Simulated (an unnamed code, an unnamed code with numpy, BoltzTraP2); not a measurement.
# Cs3SeI (invented, antiperovskite type): deformation potentials from strained cells

What does a small strain do to the gap and valleys of Cs3SeI (invented, antiperovskite type)? The cell was relaxed beforehand at this level; its volume lies 25.4 % under that of the starting entry.

Method: DFT LDA, scalar-relativistic, plane waves, PAW, in the unnamed code.

This is a report of a sequence of runs, with most program output left out.

### 1. The starting structure

Symmetry: Pm-3m, No. 221, cubic system. The conventional cell has a = 6.621 Å, b = 6.621 Å, c = 6.621 Å, α = 90.00°, β = 90.00°, γ = 90.00°. Nearest to I lie 12 Cs at 4.68 Å. Nearest to Se lie 6 Cs at 3.31 Å. Nearest to Cs lie 2 Se at 3.31 Å and 8 Cs at 4.68 Å and 4 I at 4.68 Å. Farther neighbours and most contacts between anions are not listed.

### 2. Tighter thresholds

The runs that follow take small differences, which need a base closer to rest than an ordinary relaxation gives.

The input, input.yaml:

```yaml
crystal:
  lattice:
    - [6.6207438473, 0.0, 0.0]
    - [0.0, 6.6207438473, 0.0]
    - [0.0, 0.0, 6.6207438473]
  atoms:
    - { symbol: I, position: [0.0, 0.0, 0.0] }
    - { symbol: Se, position: [0.5, 0.5, 0.5] }
    - { symbol: Cs, position: [0.5, 0.5, 0.0] }
    - { symbol: Cs, position: [0.5, 0.0, 0.5] }
    - { symbol: Cs, position: [0.0, 0.5, 0.5] }
kpoints:
  mp_grid: { grid: [4, 4, 4] }
hamiltonian:
  xc: lda
scf:
  occupations: { method: fixed }
output:
  forces: true
  stress: true
  eigenvalues: true
relax:
  adjacent_minimum: "off"
  f_tol: 0.001
  max_steps: 60
  cell: { stress_tol: 0.01 }
```

Command:

```
> dft run input.yaml --threads 4 --pin off --max-ram 9216MiB --backend cpu --events-out ev --progress --plain --runs-dir out
```

It took 4.5 s on 4 threads of Intel Xeon Platinum 8259CL at 2.50GHz (Skylake/Cascade Lake), shared host; peak memory 0.73 GiB.

Little changed from the start: no atom moved by 0.005 Å and no cell edge by 0.1 %.

Numbers from this step:

* free energy: -29259.2673 eV
* pressure: -6.24e-4 GPa
* energy per atom: -5851.8535 eV
* volume per atom: 58.04 Å³
* VBM k: 0, 0, 0
* CBM k: 0, 0, 0
* gap on the ground-state mesh: 0.7628 eV
* direct gap on the ground-state mesh: 0.7628 eV

### 3. Effective masses

The curvature is taken from levels at small steps around each extremum, in 13 directions and at two step lengths.

input.yaml, the sections that differ from step 2:

```yaml
scf:
  occupations: { method: gaussian, width: 0.01 }
  n_extra_bands: 11
output:
  eigenvalues: true
  eigenstates:
    kpoints:
      - [0.0, 0.0, 0.0]
      - [0.008429793, 0.0, 0.0]
      - [0.0, 0.008429793, 0.0]
      - [0.0, 0.0, 0.008429793]
      - [0.005960764, 0.005960764, 0.0]
      - [0.005960764, -0.005960764, 0.0]
      - [0.005960764, 0.0, 0.005960764]
      - [0.005960764, 0.0, -0.005960764]
      [... 98 more points cut here ...]
checkpoint:
  read: start.run
  write: ck
  compress: false
  write_wavefunctions: false
  write_every: 100000
# crystal, kpoints, hamiltonian: as in step 2
# relax: removed
```

Wall time 13 s (4 threads); peak memory 1 GiB.

Numbers from this step:

| Quantity | Value |
| --- | --- |
| gap | 0.7628 eV |
| least direct gap at the extrema | 0.7628 eV |

Principal masses from central differences at 0.008 and 0.03 1/Å; none where several bands meet, where no mass tensor could be fitted or where the gap at the point is too small for a parabola. Band extrema:

| band | point | k1 | k2 | k3 | valleys in the zone | degeneracy | E - E_VBM (eV) | direct gap there (eV) | m1 (m_e) | m2 (m_e) | m3 (m_e) | DOS mass of one valley (m_e) | conductivity mass (m_e) | non-parabolicity (1/eV) |
| --- | --- | --- | --- | --- | --- | --- | --- | --- | --- | --- | --- | --- | --- | --- |
| conduction | Γ | 0 | 0 | 0 | 1 | 1 | 0.7628 | 0.7628 | 0.321 | 0.321 | 0.321 | 0.321 | 0.321 | - |
| valence | Γ | 0 | 0 | 0 | 1 | 3 | 0 | 0.7628 | - | - | - | - | - | - |

The refined gap is 0.763 eV, within a few meV of the value on the ground-state mesh. The valence top is threefold here, which spin–orbit coupling would split.

### 4. Strained cell: uniform, +0.5 %

Uniform scaling of the cell gives the volume potentials and the stiffness against it.

The cell differs from the one that the last finished run ended in (a 6.621 → 6.654 Å, b 6.621 → 6.654 Å, c 6.621 → 6.654 Å).

The input, input.yaml:

```yaml
crystal:
  lattice:
    - [6.6538475665, 0.0, 0.0]
    - [0.0, 6.6538475665, 0.0]
    - [0.0, 0.0, 6.6538475665]
  atoms:
    - { symbol: I, position: [0.0, 0.0, 0.0] }
    - { symbol: Se, position: [0.5, 0.5, 0.5] }
    - { symbol: Cs, position: [0.5, 0.5, 0.0] }
    - { symbol: Cs, position: [0.5, 0.0, 0.5] }
    - { symbol: Cs, position: [0.0, 0.5, 0.5] }
kpoints:
  mp_grid: { grid: [4, 4, 4] }
hamiltonian:
  xc: lda
scf:
  occupations: { method: gaussian, width: 0.01 }
  n_extra_bands: 9
output:
  forces: true
  stress: true
  eigenvalues: true
  eigenstates: { kpoints: [[0.0, 0.0, 0.0], [0.0, 0.0, 0.0]] }
  write_potential: true
  volumetric_format: npy
```

It took 2.9 s on 4 threads; peak memory 0.73 GiB.

From the run's Fermi level; bands 1 to 30 are filled. Levels at the listed points:

```csv
k1,k2,k3,band 28 (eV),band 29 (eV),band 30 (eV),band 31 (eV),band 32 (eV),band 33 (eV)
0,0,0,-0.3902,-0.3902,-0.3902,0.39,1.691,1.691
0,0,0,-0.3902,-0.3902,-0.3902,0.39,1.691,1.691
```

The pressure is -0.15 GPa.

The run ends at a pressure of -0.15 GPa.

### 5. Strained cell: uniform, -0.5 %

The same strain reversed: the difference of the two runs gives the linear term.

The cell differs from the one that the last finished run ended in (a 6.654 → 6.588 Å, b 6.654 → 6.588 Å, c 6.654 → 6.588 Å).

input.yaml, as its differences from that of step 4:

```diff
@@ -2,5 +2,5 @@
   lattice:
-    - [6.6538475665, 0.0, 0.0]
-    - [0.0, 6.6538475665, 0.0]
-    - [0.0, 0.0, 6.6538475665]
+    - [6.5876401281, 0.0, 0.0]
+    - [0.0, 6.5876401281, 0.0]
+    - [0.0, 0.0, 6.5876401281]
   atoms:
```

Run time: 2.9 s. Hardware: 4 threads; peak memory 0.7 GiB.

From the run's Fermi level; bands 1 to 30 are filled. Levels at the listed points:

```
k1  k2  k3  band 28 (eV)  band 29 (eV)  band 30 (eV)  band 31 (eV)  band 32 (eV)  band 33 (eV)
 0   0   0       -0.3722       -0.3722       -0.3722         0.372         1.638         1.638
 0   0   0       -0.3722       -0.3722       -0.3722         0.372         1.638         1.638
```

The pressure is 0.16 GPa.

The run ends at a pressure of 0.16 GPa.

### 6. Strained cell: along z, +0.5 %

A stretch along z lowers the symmetry: it can split degenerate edges and shift valleys on the z axis against those on x and y.

The cell differs from the one that the last finished run ended in (a 6.588 → 6.621 Å, b 6.588 → 6.621 Å, c 6.588 → 6.654 Å).

input.yaml, as its differences from that of step 5:

```diff
@@ -2,5 +2,5 @@
   lattice:
-    - [6.5876401281, 0.0, 0.0]
-    - [0.0, 6.5876401281, 0.0]
-    - [0.0, 0.0, 6.5876401281]
+    - [6.6207438473, 0.0, 0.0]
+    - [0.0, 6.6207438473, 0.0]
+    - [0.0, 0.0, 6.6538475665]
   atoms:
```

The job ended after 4.4 s (4 threads; peak memory 0.77 GiB; 16 s of CPU time).

From the run's Fermi level; bands 1 to 30 are filled. Levels at the listed points:

```
k1  k2  k3  band 28 (eV)  band 29 (eV)  band 30 (eV)  band 31 (eV)  band 32 (eV)  band 33 (eV)
 0   0   0       -0.4108        -0.379        -0.379        0.3789         1.664         1.673
 0   0   0       -0.4108        -0.379        -0.379        0.3789         1.664         1.673
```

At this level the gap is 0.76 eV on the k-mesh of the self-consistent run, which can miss the band edges.

### 7. Strained cell: along z, -0.5 %

The cell differs from the one that the last finished run ended in (c 6.654 → 6.588 Å).

input.yaml, as its differences from that of step 6:

```diff
@@ -4,3 +4,3 @@
     - [0.0, 6.6207438473, 0.0]
-    - [0.0, 0.0, 6.6538475665]
+    - [0.0, 0.0, 6.5876401281]
   atoms:
```

Run time: 4.3 s. Hardware: 4 threads; peak memory 0.77 GiB.

From the run's Fermi level; bands 1 to 30 are filled. Levels at the listed points:

| k1 | k2 | k3 | band 28 (eV) | band 29 (eV) | band 30 (eV) | band 31 (eV) | band 32 (eV) | band 33 (eV) |
| --- | --- | --- | --- | --- | --- | --- | --- | --- |
| 0 | 0 | 0 | -0.4004 | -0.4004 | -0.3671 | 0.3671 | 1.641 | 1.65 |
| 0 | 0 | 0 | -0.4004 | -0.4004 | -0.3671 | 0.3671 | 1.641 | 1.65 |

The run ends at a pressure of 0.05 GPa.

### 8. Strained cell: shear along [111], +0.5 %

A shear along [111] gives the trigonal potential and C44.

The cell differs from the one that the last finished run ended in (c 6.588 → 6.621 Å, α 90.0 → 89.4°, β 90.0 → 89.4°, γ 90.0 → 89.4°).

input.yaml, as its differences from that of step 7:

```diff
@@ -2,5 +2,5 @@
   lattice:
-    - [6.6207438473, 0.0, 0.0]
-    - [0.0, 6.6207438473, 0.0]
-    - [0.0, 0.0, 6.5876401281]
+    - [6.6207438473, 0.0331037192, 0.0331037192]
+    - [0.0331037192, 6.6207438473, 0.0331037192]
+    - [0.0331037192, 0.0331037192, 6.6207438473]
   atoms:
```

It took 3.5 s on 4 threads; peak memory 0.75 GiB; 13 s of CPU time.

From the run's Fermi level; bands 1 to 30 are filled. Levels at the listed points:

```
k1  k2  k3  band 28 (eV)  band 29 (eV)  band 30 (eV)  band 31 (eV)  band 32 (eV)  band 33 (eV)
 0   0   0       -0.3873       -0.3873       -0.3782        0.3782         1.662         1.662
 0   0   0       -0.3873       -0.3873       -0.3782        0.3782         1.662         1.662
```

The run ends at a pressure of 0.00 GPa.

### 9. Strained cell: shear along [111], -0.5 %

The cell differs from the one that the last finished run ended in (α 89.4 → 90.6°, β 89.4 → 90.6°, γ 89.4 → 90.6°).

input.yaml, as its differences from that of step 8:

```diff
@@ -2,5 +2,5 @@
   lattice:
-    - [6.6207438473, 0.0331037192, 0.0331037192]
-    - [0.0331037192, 6.6207438473, 0.0331037192]
-    - [0.0331037192, 0.0331037192, 6.6207438473]
+    - [6.6207438473, -0.0331037192, -0.0331037192]
+    - [-0.0331037192, 6.6207438473, -0.0331037192]
+    - [-0.0331037192, -0.0331037192, 6.6207438473]
   atoms:
```

The job ended after 3.5 s (4 threads; peak memory 0.75 GiB).

From the run's Fermi level; bands 1 to 30 are filled. Levels at the listed points:

```
k1  k2  k3  band 28 (eV)  band 29 (eV)  band 30 (eV)  band 31 (eV)  band 32 (eV)  band 33 (eV)
 0   0   0       -0.3886       -0.3798       -0.3798        0.3797         1.664         1.664
 0   0   0       -0.3886       -0.3798       -0.3798        0.3797         1.664         1.664
```

The run ends at a pressure of 0.00 GPa.

### 10. Deformation potentials

Levels of different cells share no zero. Differences between bands need none; single edges are taken against the potential at the nuclei and a deep semicore band.

This step: DFT LDA, scalar-relativistic, plane waves, PAW (unnamed code with numpy post-processing).

This step gave:

* bulk modulus: 10.5 GPa
* conduction volume potential: 0.317 eV, from the deepest semicore band
* valence volume potential: -0.883 eV, from the deepest semicore band
* C11: 30.1 GPa
* C12: 0.7 GPa
* C44: 1.1 GPa
* shear deformation potential b: -2.167 eV (Bir-Pikus, valence band at Γ)
* shear deformation potential d: 0.344 eV (Bir-Pikus, valence band at Γ)
* effective acoustic potentials: 0.32, 3.84 eV, electrons and holes, as the scattering model takes them: the volume part, with a shear part where a uniaxial potential or b and d were obtained; below cubic symmetry the r.m.s. over the strain directions that were run, each counted once
* volume deformation potential of the gap: 1.201 eV, dE_gap/dlnV
* pressure coefficient of the gap: -113.9 meV/GPa

Central differences at +-0.005; hydro per unit volume strain; trig: xy = yz = xz; mean over a degenerate set; potential at the nuclei: smooth potential under a Gaussian of 0.2 Å, mean over atoms; neither reference gives absolute potentials. Deformation, by row:

```
strain        band  point  kx (Å⁻¹)  ky (Å⁻¹)  kz (Å⁻¹)  dE/d(strain), from the electrostatic potential at the nuclei (eV)  the same from the deepest semicore band (eV)  lowest branch less the mean (eV)  highest branch less the mean (eV)
 hydro  conduction      Γ         0         0         0                                                              0.421                                         0.317                                 -                                  -
 hydro     valence      Γ         0         0         0                                                              -0.78                                        -0.883                                 0                                  0
    zz  conduction      Γ         0         0         0                                                              0.422                                         0.318                                 -                                  -
    zz     valence      Γ         0         0         0                                                             -0.779                                        -0.883                            -4.335                              2.167
  trig  conduction      Γ         0         0         0                                                              0.003                                         0.002                                 -                                  -
  trig     valence      Γ         0         0         0                                                              0.001                                             0                            -0.595                               1.19
```

One per cent more volume, by uniform scaling, moves the gap of 0.76 eV by +12 meV.

### 11. What came out

```
bulk modulus                            : 10.5 GPa
conduction volume potential             : 0.317 eV, from the deepest semicore band
valence volume potential                : -0.883 eV, from the deepest semicore band
C11                                     : 30.1 GPa
C12                                     : 0.7 GPa
C44                                     : 1.1 GPa
shear deformation potential b           : -2.167 eV (Bir-Pikus, valence band at Γ)
shear deformation potential d           : 0.344 eV (Bir-Pikus, valence band at Γ)
effective acoustic potentials           : 0.32, 3.84 eV, electrons and holes, as the scattering model takes them: the volume part, with a shear part where a uniaxial potential or b and d were obtained; below cubic symmetry the r.m.s. over the strain directions that were run, each counted once
volume deformation potential of the gap : 1.201 eV, dE_gap/dlnV
pressure coefficient of the gap         : -113.9 meV/GPa
```

In words: The gap changes by 1.20 eV per unit of uniform volume strain, and by -114 meV per GPa of hydrostatic pressure. Uniform shrinking of the cell narrows the gap. Differences between bands need no reference. Shifts of a single edge depend on the reference, and neither one used here is absolute. Spin–orbit coupling is left out, which can shift and split bands of the heavier elements. The structure was built on a prototype and is not known to exist; its stability against other structures was not tested. A zone-centre mode is imaginary: this structure is unstable and would distort.

[Launcher and loader lines and one remark on files are left out of these logs.]

[Logs are printed without paths, hosts, clocks, repeated set-up lines and the standing remarks that a program may print on its own settings, such as how far it seeks lower states.]

[Hosts, paths, dates, database ids (printed as entryN), source tags and the programs' standing remarks are cut or masked in the printed files.]
